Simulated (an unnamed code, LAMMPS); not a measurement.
# Ionic liquid BMIM+ acetate with water at 450 K (131 atoms): cost and accuracy of settings, part 3 of 4

One fixed geometry of ionic liquid BMIM+ acetate with water at 450 K (131 atoms) is solved on a ladder of settings. A setting counts as converged where the r.m.s. difference of forces stays under 1 % of the r.m.s. force.

unnamed code; Kohn-Sham DFT, PBE+D4, PAW (set soft_2), plane waves.

The cell: 40 C, 8 N, 74 H and 9 O. The network of contacts between molecules at the start is that of the classical potential that made the cell. The density was typed from a rule of thumb and may lie off the real one at this temperature. Only the Γ point is sampled in the main run, in a cell whose shortest periodic width is 11 Å.

So far. Step 5 (Charge -1 (spin polarised)): Forces differ from the reference by 186 meV/Å r.m.s., 16 % of their size. It took 44 s and 31 cycles; the reference's time can't be set against it, since the two runs asked for unlike analyses. The charged cell sits on a uniform background, and 3 levels, counted over both spins, are partly filled, with a moment of 0.99 μB; smearing, self-interaction or a start without moments can each leave the charge so.

## Step 7: Functional HSE06+D4

HSE06 mixes in a quarter of exact exchange at short range, which counters self-interaction, at a higher cost. Besides, the parameters of the dispersion term change with the functional.

This step: Kohn-Sham DFT, HSE06+D4, PAW (set soft_2), plane waves (unnamed code).

The input, input.yaml:

```yaml
crystal:
  lattice:
    - [10.88953, 0.0, 0.0]
    - [0.0, 10.88953, 0.0]
    - [0.0, 0.0, 10.88953]
  atoms:
    [... the 131 atom lines of step 3 ...]
kpoints:
  mp_grid: { grid: [1, 1, 1] }
hamiltonian:
  xc: hse06
  dispersion: d4
scf:
  occupations: { method: gaussian, width: 0.025 }
output:
  forces: true
  stress: true
  populations: true
  dos:
    method: { smearing: { sigma: 0.1 } }
    de: 0.1
    projected: { site_lists: { C: [C], H: [H], "N": ["N"], O: [O] } }
  eigenvalues: true
```

On the command line:

```sh
$ dft run input.yaml --threads 4 --pin off --max-ram 8192MiB --backend cpu --events-out ev --progress --plain --runs-dir out
```

Numbers of over 12 decimals in the logs are rounded to 6 here.

Log:

```text
Warning: output.stress: scf.convergence.dr2_threshold = 1e-7 eV (the SCF's general default) is looser than the 1.6e-9 eV advised for a printed stress (1e-10 eV for each atom of the cell: 131, of which 16 are counted). What an SCF threshold leaves in a stress goes as its square root, and in the free energy as the threshold itself, and one threshold admits the most on a small cell: [...]
Warning: output.stress: scf.exx.energy_threshold = 1e-6 eV is looser than the 1.6e-7 eV advised for a stress under a hybrid functional (1e-8 eV for each atom of the cell: 131, of which 16 are counted). Every SCF of the exchange loop can meet its threshold on dr2 while the loop round them stops early: [...]
exact exchange: scf.exx.singularity resolves to wigner_seitz, which cuts the screened interaction at the faces of the exchange supercell's Wigner-Seitz cell, so that each pair interacts once, at the shortest of its separations (the periodic images that this leaves out come, [...]
[...]
Crystal: 131 atoms, lattice volume = 1291.301 Å³
Basis set: ecut = 420 eV, 25341 PW (Γ), exchange–correlation on 150×150×150 points (8 copies of the dense FFT grid, shifted against one another)
Bands: 295, of which v1, the nominal top of the filled ones, is band 164 counted from 1 (163 counted from 0)
Symmetry: 1 space group operations
[...]
k-points: 1
[...]
SCF iter   1: F=—  HF=-19398.618802 eV  |F-HF|=—  |Δ(HF+E_count)|=         —  Δρ=7.40e-3  dr2=1.40e0  ethr=1.77e-3  ⟨swp⟩=12.0  Hψ=1693  notcnv=0
[...]
SCF iter   5: F=—  HF=-19398.162311 eV  |F-HF|=—  |Δ(HF+E_count)|=   2.37e-3  Δρ=3.34e-4  dr2=1.03e-3  ethr=3.06e-7  ⟨swp⟩=4.0  Hψ=1076  notcnv=0  defer=4
SCF iter   6: F=-19398.162458 eV  HF=-19398.162447 eV  |F-HF|=1.14e-5  |Δ(HF+E_count)|=   1.36e-4  Δρ=1.43e-4  dr2=1.67e-4  ethr=3.06e-7  ⟨swp⟩=6.0  Hψ=502  notcnv=0  defer=2
SCF 1 stopped early in 6 iterations: F = -19398.162458 eV  dr2 = 1.67e-4
[...]
Exchange kernel: α = 0.2500, screened, ω = 0.2079 Å⁻¹, Wigner–Seitz truncation, v(0) = 944.0464 eV·Å³, q-mesh 1×1×1, nearest image of the exchange supercell L = 10.89 Å, pair-density grid 54×54×54, without the augmentation charges, whose exchange is taken in its separable form (sized by the pseudopotential files, 75×75×75 at the most)
Frozen-core exchange: fock
SCF iter   1: F=—  HF=-19398.647418 eV  |F-HF|=—  |Δ(HF+E_count)|=         —  Δρ=6.35e-3  dr2=3.66e-1  ethr=5.09e-7  ⟨swp⟩=18.0  Hψ=1964  notcnv=0
[...]
SCF iter   7: F=—  HF=-19398.603316 eV  |F-HF|=—  |Δ(HF+E_count)|=   3.67e-4  Δρ=6.33e-5  dr2=4.23e-5  ethr=1.02e-7  ⟨swp⟩=4.0  Hψ=629  notcnv=0
SCF iter   8: F=-19398.603301 eV  HF=-19398.603305 eV  |F-HF|=4.60e-6  |Δ(HF+E_count)|=   1.06e-5  Δρ=2.73e-5  dr2=1.45e-5  ethr=1.03e-8  ⟨swp⟩=4.0  Hψ=628  notcnv=0
SCF 2 stopped early in 8 iterations: F = -19398.603301 eV  dr2 = 1.45e-5
  Residual-converged pass: ⟨swp⟩=4.0  Hψ=641  notcnv=0  max |occ|·‖R‖ = 6.0e-6 eV (tolerance 6.7e-6 eV)  dr2=1.46e-5  dr2_onsite=2.83e-7  max |Δocc| = 0.0e0
[...]
hybrid outer 1: dexx = +9.387e-2 eV, tail = 8.22e-5 eV
[...]
Frozen-core exchange: fock
SCF iter   1: F=—  HF=-19398.602701 eV  |F-HF|=—  |Δ(HF+E_count)|=         —  Δρ=4.44e-5  dr2=2.17e-5  ethr=1.25e-7  ⟨swp⟩=18.0  Hψ=927  notcnv=0
[...]
SCF iter   5: F=—  HF=-19398.602696 eV  |F-HF|=—  |Δ(HF+E_count)|=   6.47e-8  Δρ=1.94e-6  dr2=3.80e-8  ethr=8.11e-12  ⟨swp⟩=6.0  Hψ=813  notcnv=0  defer=11
SCF iter   6: F=-19398.602696 eV  HF=-19398.602696 eV  |F-HF|=1.52e-9  |Δ(HF+E_count)|=   8.62e-9  Δρ=3.94e-7  dr2=2.29e-9  ethr=8.11e-12  ⟨swp⟩=8.0  Hψ=542  notcnv=0  defer=1
SCF 3 converged in 6 iterations: F = -19398.602696 eV  dr2 = 2.29e-9
[...]
hybrid outer 2: dexx = +1.922e-6 eV, tail = 1.09e-8 eV, Δε = 1.48e-3 eV (about 2.01e-5 eV left of the loop's levels), ΔF = 1.08e-2 eV/Å (tail 5.86e-4)
hybrid SCF converged: 2 outer / 14 inner (+6 warm-up), last move |dexx| = 1.92e-6 eV, tail = 1.09e-8 eV
Stability not checked: this state was not tested for a lower state beside it, because the functional holds exact exchange (a hybrid, or Hartree-Fock), whose exchange loop this test does not read (fock_operator; see scf.lower_state_search)
Free energy (F): -19398.602697 eV
Frozen-core exchange: fock
[...]
Internal energy: -19398.602697 eV  (E = F + TS)
E sigma→0 (E₀):  -19398.602697 eV
Fermi energy:    1.531154 eV
[...]
Σ components = -19398.602697   (vs F -19398.602697, Δ=0.00e0)
--- Forces (eV/Å), atoms counted from 1 ---
  atom   1  C     -0.34810231     0.18736369     0.11883314
  atom   2  C      1.09865254     1.65140143     2.52004155
  atom   3  C      0.21003844    -1.27314161    -2.66116393
  atom   4  C     -0.28287673     1.30950829    -1.07902045
[...]
atom 131  H     -0.50701334    -0.39674649     0.94763853
  max |Σ_I F_I| component: 8.09e-5 eV/Å
--- Stress (GPa, compression-positive) ---
        0.170705      -1.106222       0.898612
       -1.106223       1.004417      -1.212523
        0.898613      -1.212523       1.434105
  P = ⅓ Tr σ = 0.8697 GPa (8.697 kbar)
--- Band table (eV) ---
[...]
--- Löwdin populations: 131 sites ---
  site symbol       q [e]
     0      C      4.4358
     1      C      4.2455
     2      C      4.2524
[...]
130      H      0.6078
  spilling = 0.013921 (of n_electrons = 328.000000)
```

Elapsed: 2.8 min, on 4 threads of Arm Neoverse V2, shared host; peak memory 3.1 GiB; 11 min of CPU time.

The program notes that the exchange threshold is loose for the stress and the SCF threshold is loose for the stress.

Forces differ from the reference by 234 meV/Å r.m.s., 20 % of their size; the pressure by -2.6 GPa and the gap by +1.7 eV. It took 2.8 min and 20 cycles; the reference's time can't be set against it, since the two runs asked for unlike analyses.

Numbers from this run:

* free energy: -19398.6027 eV
* free energy per atom: -148.0809 eV/atom
* SCF cycles: 20
* pressure: 0.8697 GPa
* r.m.s. force component: 1.171 eV/Å
* longest force: 6.284 eV/Å
* Fermi energy: 1.531 eV
* gap (highest filled to lowest empty level): 3.674 eV
* spilling of the projection: 0.01392

Length of the force by element and coordination:

```csv
element,coordination,atoms,mean length of the force (eV/Å),spread,least,most
C,all,40,2.43,1.14,0.413,5.57
C,3,16,2.84,1.21,1.06,5.57
C,4,24,2.16,1.01,0.413,3.52
H,all,74,1.20,0.725,0.152,3.73
N,all,8,2.53,0.642,1.13,3.24
O,all,9,1.68,1.66,0.642,6.28
O,1,8,1.81,1.72,0.782,6.28
O,2,1,0.642,0,0.642,0.642
```

Löwdin charges by element and coordination (they lack the spilled electrons, 0.035 e an atom on average):

```csv
element,coordination,atoms,mean charge (e),spread,least,most
C,all,40,-0.136,0.307,-0.541,0.616
C,3,16,0.154,0.271,-0.0651,0.616
C,4,24,-0.330,0.122,-0.541,-0.152
H,all,74,0.206,0.0433,0.138,0.392
N,all,8,0.047,0.0148,0.033,0.0801
O,all,9,-0.621,0.0675,-0.799,-0.562
O,1,8,-0.599,0.0258,-0.652,-0.562
O,2,1,-0.799,0,-0.799,-0.799
```

Density of states as counts of states in windows of 1 eV (from the Fermi level), total and the larger projections:

```csv
from (eV),to (eV),total,C p,H s,O p,N p,C s
-18,-17,7.2,0.5,1.3,0.0,1.9,3.3
-17,-16,8.1,1.0,1.8,0.0,1.3,3.8
-16,-15,10.3,1.9,2.7,0.1,0.6,4.5
-15,-14,13.5,3.8,2.4,0.0,3.2,3.5
-14,-13,8.5,3.3,1.8,0.0,0.6,2.2
-13,-12,12.7,4.9,3.7,0.0,0.8,2.9
-12,-11,5.1,2.3,1.0,0.0,1.1,0.5
-11,-10,15.6,7.5,2.5,0.8,3.7,0.6
-10,-9,36.8,18.3,7.6,2.2,5.3,1.6
-9,-8,28.5,16.1,6.1,3.0,1.9,0.3
-8,-7,35.8,18.6,7.2,6.7,1.1,0.2
-7,-6,21.6,11.6,6.2,2.4,0.8,0.1
-6,-5,30.3,15.2,8.7,3.6,2.3,0.2
-5,-4,11.2,5.4,1.7,1.6,2.2,0.0
-4,-3,10.2,5.6,0.1,4.1,0.3,0.0
-3,-2,19.6,1.7,0.3,17.0,0.0,0.3
-2,-1,2.3,0.2,0.0,2.0,0.0,0.0
-1,1,0.0,0.0,0.0,0.0,0.0,0.0
1,2,2.2,1.2,0.1,0.0,0.7,0.0
2,3,8.5,4.7,0.7,0.0,2.0,0.2
3,4,14.0,5.0,3.4,0.1,0.7,1.3
4,5,22.5,4.5,7.0,0.8,0.4,2.2
```

Between -26 and -18 eV lie 43 more states.

The levels nearest the highest filled one (over half full), pooled over k-points and spins:

```csv
level less the highest filled one (eV),occupation
-0.494,2
-0.383,2
-0.349,2
-0.258,2
-0.212,2
0,2
3.67,0
3.95,0
4.14,0
4.49,0
4.63,0
4.90,0
```

## Step 8: Cutoff 300 eV

A lower cutoff means fewer plane waves; the question is what that does to the forces. It goes from 420 to 300 eV.

This step: Kohn-Sham DFT, PBE+D4, PAW (set soft_2), plane waves (unnamed code).

input.yaml: that of step 7 with these lines changed.

```diff
@@ -10,3 +10,3 @@
 hamiltonian:
-  xc: hse06
+  xc: pbe
   dispersion: d4
@@ -23 +23,3 @@
   eigenvalues: true
+basis:
+  ecutwfc: "300 eV"
```

Log:

```text
Warning: basis.ecutwfc = 300 eV is below the records' recommended 420 eV, and the density's cutoff is lower with it unless basis.ecutrho_ratio is high enough to keep the records' density cutoff: compare with a run at a higher cutoff
[...]
Crystal: 131 atoms, lattice volume = 1291.301 Å³
Basis set: ecut = 300 eV, 15275 PW (Γ), exchange–correlation on 128×128×128 points (8 copies of the dense FFT grid, shifted against one another)
Bands: 295, of which v1, the nominal top of the filled ones, is band 164 counted from 1 (163 counted from 0)
Symmetry: 1 space group operations
[...]
k-points: 1
[...]
SCF iter   1: F=—  HF=-19385.228247 eV  |F-HF|=—  |Δ(HF+E_count)|=         —  Δρ=1.13e-2  dr2=1.55e0  ethr=1.77e-3  ⟨swp⟩=6.0  Hψ=1370  notcnv=0  defer=31
[...]
SCF iter  11: F=-19384.912940 eV  HF=-19384.912940 eV  |F-HF|=3.12e-9  |Δ(HF+E_count)|=   4.46e-8  Δρ=1.20e-6  dr2=2.05e-8  ethr=3.05e-11  ⟨swp⟩=14.0  Hψ=1938  notcnv=0
SCF 1 converged in 11 iterations: F = -19384.912940 eV  dr2 = 2.05e-8
[...]
SCF converged after 11 iterations
Free energy (F): -19384.912940 eV
[...]
Internal energy: -19384.912940 eV  (E = F + TS)
E sigma→0 (E₀):  -19384.912940 eV
Fermi energy:    1.914540 eV
[...]
--- Forces (eV/Å), atoms counted from 1 ---
  atom   1  C     -0.30268424     0.17873089     0.08886960
  atom   2  C      1.01980949     1.61611098     2.40523974
  atom   3  C      0.25695337    -1.26818479    -2.54907925
  atom   4  C     -0.26305183     1.30817587    -1.05698109
  atom   5  N      1.74299839     0.83582882     0.97755931
  atom   6  C     -2.17868646    -0.43310637     2.50306202
  atom   7  C      1.51795129    -1.02110475    -3.82889499
  atom   8  N      0.11824003     2.18496645     1.47145395
  atom   9  C      0.52960620     0.99774082     1.31806298
  atom  10  C     -0.87756208    -0.88003952     0.14862064
  atom  11  H      0.15815343     0.20798273     0.09295300
  atom  12  H     -0.61855040    -0.23234197     0.16503740
  atom  13  H     -0.23178039     0.59845465    -0.37487101
  atom  14  H     -0.31132090    -0.34647717     0.13254184
[...]
atom 130  H      0.01148445    -0.01395029    -1.17004447
  atom 131  H     -0.43216918    -0.18781981     0.45656402
  max |Σ_I F_I| component: 8.83e-5 eV/Å
--- Stress (GPa, compression-positive) ---
        4.080547      -0.420733       0.642083
       -0.420734       3.750853      -1.418853
        0.642084      -1.418853       5.025681
  P = ⅓ Tr σ = 4.2857 GPa (42.857 kbar)
--- Band table (eV) ---
[...]
--- Löwdin populations: 131 sites ---
  site symbol       q [e]
     0      C      4.4458
     1      C      4.2508
     2      C      4.2587
[...]
130      H      0.6132
  spilling = 0.013488 (of n_electrons = 328.000000)
```

Run time: 11 s. Hardware: 4 threads; peak memory 0.97 GiB.

The program notes that the cutoff lies under the one recommended for these potentials.

Forces differ from the reference by 82 meV/Å r.m.s., 6.9 % of their size, far over a tolerance of 1 %; the energy by +107 meV/atom, the pressure by +0.87 GPa and the gap by +0.015 eV. The setting is coarser than the default on purpose.

## Step 9: Support functions high

With localised support functions most steps grow linearly with size, though the diagonalisation grows faster unless the density matrix is cut; this run measures error and cost at this size.

This step: Kohn-Sham DFT, PBE+D4, PAW (set soft_2), localised support functions (high) (unnamed code).

input.yaml, the sections that differ from step 8:

```yaml
scf:
  occupations: { method: gaussian, width: 0.025 }
  eigensolver: { kind: { support_functions: { accuracy: high } } }
  max_iter: 150
output:
  forces: true
  stress: true
  populations: true
  dos:
    method: { smearing: { sigma: 0.15 } }
    de: 0.1
    projected: { site_lists: { C: [C], H: [H], "N": ["N"], O: [O] } }
  eigenvalues: true
# crystal, kpoints, hamiltonian: as in step 8
# basis: removed
```

Log:

```text
Warning: scf.eigensolver.kind.support_functions: disabling space-group detection — the functions' gradient is summed over unrotated k-points, so no spatial operation reduces the k-mesh or symmetrises the density; time reversal is kept, so that k and −k are solved as one point where they differ and the mesh holds both, and exact exchange and, on two spinor components, a DFT+U term hold to it where the run has them: [...]
Warning: basis.ecutwfc = 631 eV, auto-derived: no grid that the accuracy of the support functions lays serves the files at the lower one that their records recommend; a deck with other species or settings can derive another value
settings of this run that can trade accuracy for cost: scf.eigensolver.kind.support_functions [...]
Engine: dft, aarch64-unknown-linux-gnu
Pseudopotentials: kind: paw
Pseudopotential: C, paw, valence charge 4, recommended cutoff 420 eV (normal), C.paw
Pseudopotential: N, paw, valence charge 5, recommended cutoff 420 eV (normal), N.paw
Pseudopotential: H, paw, valence charge 1, recommended cutoff 420 eV (normal), H.paw
Pseudopotential: O, paw, valence charge 6, recommended cutoff 420 eV (normal), O.paw
[... 5 lines on functional and potentials left out ...]
Error: memory limit exceeded: the `scf loop` phase needs 8.74 GiB against the run's memory maximum of 8.00 GiB; largest carriers: support functions 5.99 GiB, kept support functions 0.95 GiB, density mixer 0.54 GiB, unmodelled-tail allowance 0.36 GiB, ion tables 0.35 GiB; [...]
with nothing else changed it takes a maximum of at least 8.74 GiB, with nothing to spare, and 9.62 GiB leaves up to a tenth: --max-ram 9.62GiB where that set the maximum, else more of the term that did, and with no share typed, where 9.62 GiB is over 0.88 of the host's memory or its container's limit, [...]
```

The job ended after 7.5 s (4 threads; peak memory 0.58 GiB).

The run ended with an error.

The program's message: “Error: memory limit exceeded: the `scf loop` phase needs 8.74 GiB against the run's memory maximum of 8.00 GiB; largest carriers: support functions 5.99 GiB, kept support functions 0.95 GiB, density m …”

The refusal is over memory: the job needs 8.74 GiB where 8.00 GiB were allowed.

## Step 10: Support functions high

After the refusal for memory the run is tried again with basis.xc_grid typed, in the hope of saving memory. Against the reference, the basis becomes support functions and the exchange-correlation grid changes.

input.yaml: that of step 9 with these lines changed.

```diff
@@ -25 +25,3 @@
   eigenvalues: true
+basis:
+  xc_grid: 1
```

Log:

```text
Warning: scf.eigensolver.kind.support_functions: disabling space-group detection — the functions' gradient is summed over unrotated k-points, so no spatial operation reduces the k-mesh or symmetrises the density; time reversal is kept, so that k and −k are solved as one point where they differ and the mesh holds both, and exact exchange and, on two spinor components, a DFT+U term hold to it where the run has them: [...]
Warning: basis.ecutwfc = 631 eV, auto-derived: no grid that the accuracy of the support functions lays serves the files at the lower one that their records recommend; a deck with other species or settings can derive another value
Warning: support functions under the default level of basis.xc_grid: at basis.xc_grid: 1 exchange and correlation are summed on fewer points, where forces can miss the bounds of the functions' level; take no difference of energies between a run at 1 and one at another level, and run at basis.xc_grid: [...]
settings of this run that can trade accuracy for cost: scf.eigensolver.kind.support_functions [...]
Engine: dft, aarch64-unknown-linux-gnu
Pseudopotentials: kind: paw
Pseudopotential: C, paw, valence charge 4, recommended cutoff 420 eV (normal), C.paw
Pseudopotential: N, paw, valence charge 5, recommended cutoff 420 eV (normal), N.paw
Pseudopotential: H, paw, valence charge 1, recommended cutoff 420 eV (normal), H.paw
Pseudopotential: O, paw, valence charge 6, recommended cutoff 420 eV (normal), O.paw
[... 5 lines on functional and potentials left out ...]
Error: memory limit exceeded: the `scf loop` phase needs 8.70 GiB against the run's memory maximum of 8.00 GiB; largest carriers: support functions 5.99 GiB, kept support functions 0.95 GiB, density mixer 0.54 GiB, unmodelled-tail allowance 0.36 GiB, iteration grids 0.32 GiB; [...]
with nothing else changed it takes a maximum of at least 8.70 GiB, with nothing to spare, and 9.57 GiB leaves up to a tenth: --max-ram 9.57GiB where that set the maximum, else more of the term that did, and with no share typed, where 9.57 GiB is over 0.88 of the host's memory or its container's limit, [...]
```

The job ended after 7.6 s (4 threads; peak memory 0.59 GiB).

The run ended with an error.

The program's message: “Error: memory limit exceeded: the `scf loop` phase needs 8.70 GiB against the run's memory maximum of 8.00 GiB; largest carriers: support functions 5.99 GiB, kept support functions 0.95 GiB, density m …”

The refusal is over memory: the job needs 8.70 GiB where 8.00 GiB were allowed.

[end of part 3 of 4]

[Logs are printed without paths, hosts, clocks, repeated set-up lines and the standing remarks that a program may print on its own settings, such as how far it seeks lower states.]

[Hosts, paths, dates, database ids (printed as entryN), source tags and the programs' standing remarks are cut or masked in the printed files.]
